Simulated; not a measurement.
Rows from a G0W0 calculation on TeMoS (2H monolayer (Janus)) (G0W0 on PBE, plane waves, PAW; 9×9×1 mesh, 126 empty bands, screening to 33 eV), in eV. Spin-orbit coupling is left out.

```tsv
row	Σx	Σc	Vxc	Z
A	-19.84	1.43	-18.94	0.71
B	-13.80	-3.53	-18.35	0.70
C	-13.36	-3.56	-17.93	0.71
D	-15.71	-3.16	-19.97	0.70
E	-18.00	1.19	-17.16	0.71
F	-18.31	0.73	-18.08	0.71
```

**Question.** Which rows are filled states and which are empty ones, and how can one tell?

Filled: A, E and F. Empty: B, C and D. The sign of Σc tells: for a filled state bare exchange, which holds its interaction with itself, lies below Vxc (Σx − Vxc is -0.2 eV or lower here) and screening gives part back as a positive Σc. For an empty state Σx lies above Vxc (+4.3 eV or more) and the Coulomb hole leaves Σc negative.

The run (G0W0, PBE, TeMoS, 3 atoms, k-mesh 9×9×1, cutoff 420 eV, 126 empty bands, screening cutoff 33 eV, contour deformation) took 33 s on 1 × NVIDIA H100 80GB HBM3 (shared by up to 6 runs) with 3 threads of AMD EPYC 7R13 (Zen 3), shared host.

[Paths, hosts, dates, memory and timing lines, banners, echoed tables and standing remarks are left out of the program output.]

[Logs are printed without paths, hosts, clocks, repeated set-up lines and the standing remarks that a program may print on its own settings, such as how far it seeks lower states.]

[Runs of the session that timed out or met a known fault of the program may be left out.]

[Cells called generated may have been cut or substituted from an entry of the Crystallography Open Database or the Materials Project.]

[Hosts, paths, dates, database ids (printed as entryN), source tags and the programs' standing remarks are cut or masked in the printed files.]
